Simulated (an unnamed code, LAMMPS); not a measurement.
# 47In2O3-53ZnO (mol %) with crystalline order left by the classical run (65 atoms): from LDA to hybrid functionals, part 3 of 4

What does exact exchange change in 47In2O3-53ZnO (mol %) with crystalline order left by the classical run (65 atoms)?

unnamed code; Kohn-Sham DFT, PBE, PAW (set soft_2), plane waves.

The cell: 18 In, 10 Zn and 37 O. The quench rate of 30 K/ps is orders of magnitude faster than experiment. The starting topology of bonds comes from the classical model. Sampling is at Γ alone, for a cell whose shortest periodic width is 10 Å.

So far. Step 6 (Functional LDA): Forces differ from the reference by 117 meV/Å r.m.s., 40 % of their size; the pressure by -10 GPa and the gap by -0.11 eV. Step 7 (Functional PBE0): Forces differ from the reference by 102 meV/Å r.m.s., 34 % of their size; the pressure by -6.2 GPa and the gap by +2.3 eV. It took 4.1 min and 23 cycles; the reference's time can't be set against it, since the two runs asked for unlike analyses.

## 8. Functional PBEsol

PBEsol restores the gradient expansion of exchange for slowly varying densities and usually gives shorter bonds in solids than PBE.

This step: Kohn-Sham DFT, PBEsol, PAW (set soft_2), plane waves (unnamed code).

The input, input.yaml:

```yaml
crystal:
  lattice:
    - [9.52987, 0.0, 0.0]
    - [0.0, 9.52987, 0.0]
    - [0.0, 0.0, 9.52987]
  atoms:
    [... the 65 atom lines of step 3 ...]
kpoints:
  mp_grid: { grid: [1, 1, 1] }
hamiltonian:
  xc: pbesol
scf:
  occupations: { method: fermi_dirac, width: 0.025 }
output:
  forces: true
  stress: true
  populations: true
  dos:
    method: { smearing: { sigma: 0.08 } }
    de: 0.1
    projected: { site_lists: { In: [In], O: [O], Zn: [Zn] } }
  eigenvalues: true
```

Run with:

```bash
$ dft run input.yaml --threads 4 --pin off --max-ram 8192MiB --backend cpu --events-out ev --progress --plain --runs-dir out
```

Numbers of over 12 decimals in the logs are rounded to 6 here.

What it wrote:

```text
[...]
Crystal: 65 atoms, lattice volume = 865.488 Å³
Basis set: ecut = 420 eV, 16879 PW (Γ), exchange–correlation on 128×128×128 points (8 copies of the dense FFT grid, shifted against one another)
Bands: 353, of which v1, the nominal top of the filled ones, is band 288 counted from 1 (287 counted from 0)
Symmetry: 1 space group operations
[...]
k-points: 1
[...]
SCF iter   1: F=—  HF=-153014.809506 eV  |F-HF|=—  |Δ(HF+E_count)|=         —  Δρ=1.56e-2  dr2=1.69e0  ethr=1.77e-3  ⟨swp⟩=6.0  Hψ=1486  notcnv=0  defer=11
[...]
SCF iter  10: F=—  HF=-153014.356902 eV  |F-HF|=—  |Δ(HF+E_count)|=   4.03e-8  Δρ=5.18e-6  dr2=2.37e-7  ethr=1.52e-10  ⟨swp⟩=2.0  Hψ=580  notcnv=0  defer=58
SCF iter  11: F=-153014.356902 eV  HF=-153014.356902 eV  |F-HF|=2.48e-8  |Δ(HF+E_count)|=   8.30e-8  Δρ=1.88e-6  dr2=3.97e-8  ethr=1.74e-11  ⟨swp⟩=11.0  Hψ=1739  notcnv=0
SCF 1 converged in 11 iterations: F = -153014.356902 eV  dr2 = 3.97e-8
[...]
SCF converged after 11 iterations
Free energy (F): -153014.356902 eV
[...]
Internal energy: -153014.356884 eV  (E = F + TS)
E sigma→0 (E₀):  -153014.356893 eV
Entropy (-TS):   -0.000018 eV (-0.000 meV/atom)
Fermi energy:    7.777964 eV
[...]
Σ components = -153014.356902   (vs F -153014.356902, Δ=0.00e0)
--- Forces (eV/Å), atoms counted from 1 ---
  atom   1  In    -0.47391689     0.12287251    -0.20848030
  atom   2  In    -0.05129432     0.15470690    -0.01686663
  atom   3  In     0.15352557    -0.31872620     0.05394772
  atom   4  In     0.07822227     0.00664049     0.17540674
[...]
atom  65  O      0.42955430     0.06155178     0.07811629
  max |Σ_I F_I| component: 4.99e-5 eV/Å
--- Stress (GPa, compression-positive) ---
       -3.162156      -2.719668      -2.903628
       -2.719668      -4.395658      -2.358672
       -2.903628      -2.358672      -4.051516
  P = ⅓ Tr σ = -3.8698 GPa (-38.698 kbar)
--- Band table (eV) ---
[...]
--- Löwdin populations: 65 sites ---
  site symbol       q [e]
     0     In     11.9835
     1     In     12.0001
     2     In     11.8483
[...]
64      O      6.7996
  spilling = 0.005079 (of n_electrons = 576.000000)
```

Wall time 13 s (4 threads of Arm Neoverse V2, shared host); peak memory 1.2 GiB; 48 s of CPU time.

Forces differ from the reference by 58 meV/Å r.m.s., 19 % of their size; the pressure by -5.7 GPa and the gap by -0.081 eV.

## 9. Functional B3LYP

B3LYP mixes in a fifth of exact exchange at all ranges, with LYP correlation.

This step: Kohn-Sham DFT, B3LYP, PAW (set soft_2), plane waves (unnamed code).

Edit input.yaml of step 8 so:

```diff
@@ -10,3 +10,3 @@
 hamiltonian:
-  xc: pbesol
+  xc: b3lyp
 scf:
```

What it wrote:

```text
[...]
Crystal: 65 atoms, lattice volume = 865.488 Å³
Basis set: ecut = 420 eV, 16879 PW (Γ), exchange–correlation on 128×128×128 points (8 copies of the dense FFT grid, shifted against one another)
Bands: 353, of which v1, the nominal top of the filled ones, is band 288 counted from 1 (287 counted from 0)
Symmetry: 1 space group operations
[...]
k-points: 1
[...]
SCF iter   1: F=—  HF=-155291.992211 eV  |F-HF|=—  |Δ(HF+E_count)|=         —  Δρ=1.62e-2  dr2=1.69e0  ethr=1.77e-3  ⟨swp⟩=20.0  Hψ=1824  notcnv=3
[...]
SCF iter   3: F=—  HF=-155291.611224 eV  |F-HF|=—  |Δ(HF+E_count)|=   2.27e-1  Δρ=1.37e-3  dr2=9.92e-3  ethr=2.18e-6  ⟨swp⟩=5.0  Hψ=2071  notcnv=0  defer=16
eigensolver tolerance schedule: the retry pair's looser diagonalisation over-reported the residual by 0.26 of it (diagonalisation noise at 0.27 of the residual, at the tolerance the schedule requests for it); recorded, not acted on — ethr = c·dr2/N_el stays at c = 1.0e-1
SCF iter   4: F=—  HF=-155291.612541 eV  |F-HF|=—  |Δ(HF+E_count)|=   1.32e-3  Δρ=9.30e-4  dr2=5.72e-3  ethr=1.72e-6  ⟨swp⟩=17.0  Hψ=825  notcnv=0  defer=4
[...]
SCF iter   7: F=-155291.612721 eV  HF=-155291.612744 eV  |F-HF|=2.27e-5  |Δ(HF+E_count)|=   2.05e-5  Δρ=6.44e-5  dr2=3.35e-5  ethr=1.02e-8  ⟨swp⟩=4.0  Hψ=913  notcnv=0  defer=2
SCF 1 stopped early in 7 iterations: F = -155291.612721 eV  dr2 = 3.35e-5
[...]
Frozen-core exchange: fock
SCF iter   1: F=—  HF=-155354.249891 eV  |F-HF|=—  |Δ(HF+E_count)|=         —  Δρ=1.27e-2  dr2=9.32e-1  ethr=5.82e-8  ⟨swp⟩=19.0  Hψ=2300  notcnv=0
[...]
SCF iter   7: F=—  HF=-155354.188984 eV  |F-HF|=—  |Δ(HF+E_count)|=   5.45e-4  Δρ=1.10e-4  dr2=1.29e-4  ethr=5.82e-8  ⟨swp⟩=4.0  Hψ=844  notcnv=0
SCF iter   8: F=-155354.188955 eV  HF=-155354.188963 eV  |F-HF|=8.58e-6  |Δ(HF+E_count)|=   2.12e-5  Δρ=4.07e-5  dr2=4.17e-5  ethr=1.75e-8  ⟨swp⟩=3.0  Hψ=766  notcnv=0
SCF 2 stopped early in 8 iterations: F = -155354.188955 eV  dr2 = 4.17e-5
[...]
hybrid outer 1: dexx = +2.666e-1 eV, tail = 3.93e-4 eV
Frozen-core exchange: fock
SCF iter   1: F=—  HF=-155354.182496 eV  |F-HF|=—  |Δ(HF+E_count)|=         —  Δρ=8.14e-5  dr2=5.34e-5  ethr=3.41e-7  ⟨swp⟩=13.0  Hψ=858  notcnv=0
[...]
SCF iter   5: F=—  HF=-155354.182504 eV  |F-HF|=—  |Δ(HF+E_count)|=   3.48e-7  Δρ=4.41e-6  dr2=1.25e-7  ethr=2.69e-11  ⟨swp⟩=7.0  Hψ=959  notcnv=0  defer=16
SCF iter   6: F=-155354.182504 eV  HF=-155354.182504 eV  |F-HF|=2.01e-9  |Δ(HF+E_count)|=   2.64e-8  Δρ=6.49e-7  dr2=8.37e-9  ethr=1.89e-11  ⟨swp⟩=4.0  Hψ=781  notcnv=0  defer=12
SCF 3 converged in 6 iterations: F = -155354.182504 eV  dr2 = 8.37e-9
[...]
Free energy (F): -155354.182503 eV
Frozen-core exchange: fock
[...]
Internal energy: -155354.182503 eV  (E = F + TS)
E sigma→0 (E₀):  -155354.182503 eV
Fermi energy:    7.733344 eV
[...]
Σ components = -155354.182503   (vs F -155354.182503, Δ=2.91e-11)
--- Forces (eV/Å), atoms counted from 1 ---
  atom   1  In    -0.54544538     0.10028633    -0.27207726
  atom   2  In    -0.12540973     0.16648558     0.03332406
  atom   3  In     0.18410287    -0.33429843     0.05662676
  atom   4  In     0.09693414    -0.01509203     0.12702098
[...]
atom  65  O      0.32445025     0.10405312     0.16075134
  max |Σ_I F_I| component: 1.43e-4 eV/Å
--- Stress (GPa, compression-positive) ---
        1.183008      -3.039943      -3.257156
       -3.039943      -0.378790      -2.763383
       -3.257156      -2.763383      -0.116659
  P = ⅓ Tr σ = 0.2292 GPa (2.292 kbar)
--- Band table (eV) ---
[...]
--- Löwdin populations: 65 sites ---
  site symbol       q [e]
     0     In     11.8493
     1     In     11.8662
     2     In     11.7297
[...]
64      O      6.8760
  spilling = 0.004839 (of n_electrons = 576.000000)
```

The job ended after 3.2 min (4 threads; peak memory 2.7 GiB; 12 min of CPU time).

Forces differ from the reference by 67 meV/Å r.m.s., 23 % of their size; the pressure by -1.6 GPa and the gap by +1.9 eV. It took 3.2 min and 21 cycles; the reference's time can't be set against it, since the two runs asked for unlike analyses.

## 10. All settings compared

Differences are against the plane-wave reference (Kohn-Sham DFT, PBE, PAW (set soft_2), plane waves), whose r.m.s. force component is 0.296 eV/Å. Times are for 4 threads of Arm Neoverse V2, shared host. The reference's time includes grids, which some other runs skip.

```csv
run,"Δ force, r.m.s. (meV/Å)",share of r.m.s. force (%),Δ pressure (GPa),Δ gap (eV),cycles,time,host memory (GiB)
reference,-,-,-,-,10,16 s,1.2
functional HSE06,103,34.6,-6.10,1.56,23,3.8 min,2.6
functional r2SCAN (500 eV),56.0,18.9,-5.80,0.503,11,34 s,2.4
functional LDA,117,39.5,-10.5,-0.111,12,13 s,1.1
functional PBE0,102,34.5,-6.24,2.28,23,4.1 min,2.7
functional PBEsol,57.7,19.5,-5.67,-0.0808,11,13 s,1.2
functional B3LYP,67.2,22.7,-1.57,1.88,21,3.2 min,2.7
```

## 11. What the reference run shows

With the settings judged, the reference run is read for its physics.

Neighbours are counted within 2.73 Å (O-In), 2.50 Å (O-Zn).

Length of the force by element and coordination:

```csv
element,coordination,atoms,mean length of the force (eV/Å),spread,least,most
In,all,18,0.390,0.176,0.103,0.690
In,4,4,0.506,0.108,0.424,0.690
In,5,2,0.487,0.0299,0.458,0.517
In,6,12,0.335,0.182,0.103,0.615
O,all,37,0.544,0.204,0.131,1.03
O,3,9,0.419,0.243,0.131,0.783
O,4,19,0.584,0.183,0.269,1.03
O,5,8,0.591,0.154,0.388,0.873
O,6,1,0.543,0,0.543,0.543
Zn,all,10,0.334,0.140,0.128,0.589
Zn,4,2,0.584,0.005,0.579,0.589
Zn,5,5,0.233,0.0556,0.128,0.287
Zn,6,3,0.334,0.0377,0.289,0.381
```

Löwdin charges by element and coordination (they lack the spilled electrons, 0.043 e an atom on average):

```csv
element,coordination,atoms,mean charge (e),spread,least,most
In,all,18,1.10,0.0521,1.02,1.21
In,4,4,1.18,0.0161,1.17,1.21
In,5,2,1.11,0.0011,1.11,1.12
In,6,12,1.08,0.0348,1.02,1.14
O,all,37,-0.862,0.0642,-1.01,-0.751
O,3,9,-0.809,0.0544,-0.883,-0.751
O,4,19,-0.874,0.0519,-0.950,-0.804
O,5,8,-0.894,0.0695,-1.01,-0.802
O,6,1,-0.847,0,-0.847,-0.847
Zn,all,10,1.48,0.0065,1.47,1.50
Zn,4,2,1.48,0.0123,1.47,1.50
Zn,5,5,1.48,0.0046,1.48,1.49
Zn,6,3,1.48,0.0017,1.48,1.49
```

Density of states as counts of states in windows of 1 eV (from the Fermi level), total and the larger projections:

```csv
from (eV),to (eV),total,O p,Zn d,In p,In s
-10,-7,0.0,0.0,0.0,0.0,0.0
-7,-6,7.8,3.6,2.1,0.2,1.5
-6,-5,65.6,18.2,39.7,1.7,3.9
-5,-4,68.7,18.1,42.9,2.1,2.9
-4,-3,35.3,21.0,6.8,3.1,1.2
-3,-2,41.7,33.2,2.7,3.5,0.3
-2,-1,60.4,52.9,2.8,2.1,0.2
-1,0,42.4,38.2,2.4,0.4,0.1
0,1,2.0,0.1,0.0,0.0,0.9
1,3,0.0,0.0,0.0,0.0,0.0
3,4,12.0,3.9,0.0,1.7,3.8
4,5,14.7,3.9,0.0,2.6,5.1
```

The curve was stored every 0.10 eV, coarse against its broadening of 0.08 eV, so these counts are rough.

Between -19 and -10 eV lie 254 more states.

The levels nearest the highest filled one (over half full), pooled over k-points and spins:

```csv
level less the highest filled one (eV),occupation
-0.177,2
-0.163,2
-0.113,2
-0.0315,2
-0.01,2
0,2
0.656,0
3.59,0
3.69,0
3.83,0
3.98,0
4.02,0
```

Valence density in the bc plane at fractional x = 0.559, with atoms of In and Zn and O within 0.2 Å of it. It is the smooth field of the valence electrons, not physical close to the nuclei.

Ten steps, logarithmic in the rise over the least value, from '_' (0 e/Å³) to '@' (23 e/Å³), each cell a mean:
```
**++--..________________..::::::..____..::----::..::==
****==..__________________............::++%%##==::--++
====::..________________....--==--::..--##@@@@==::::--
::::..__________..........--++****--..::==**++--......
__....________..--====--::--**##**==......::::..______
__........____::==%%%%++::::==++==::..____........____
......::........==####==....::::::..______..::--::..__
__....::....__..::----::........::....__..::--==--::..
____......______....::::......--==--..____..::--::....
______......____..::====--::::==++++::..__..........__
______..::::::....==**##++--::--==--::________________
______::==**++::::==****++--..........________________
..__..::**%%##--..::--==--..____......________....::..
..____::==**++::..........______..::::....__..::--==--
::..__..::::::....____....____..::----::......::==++==
::..____..::--::......::::........::::::::....::--==--
........::++**++--....::--::........::::..........::::
----::::--**##**==::..::::::..______......________..::
****++----++**++--..........______________________::==
%%%%**--::::--::..______________________________..--**
####++--..______________......________......______::++
====--..________________..::::....__..::::::..____..::
::::..________________..::----::..__....::....______..
----::..________________..----::..____........____..::
```
Columns run along b (9.5 Å), rows up along c (9.5 Å). Atoms in or near the plane, at fractional coordinates: In at (0.03, 0.17), Zn at (0.80, 0.90), O at (0.57, 0.81), O at (0.23, 0.26), O at (0.41, 0.53).

(Part 3 of 4 ends here.)

[Logs are printed without paths, hosts, clocks, repeated set-up lines and the standing remarks that a program may print on its own settings, such as how far it seeks lower states.]

[Hosts, paths, dates, database ids (printed as entryN), source tags and the programs' standing remarks are cut or masked in the printed files.]
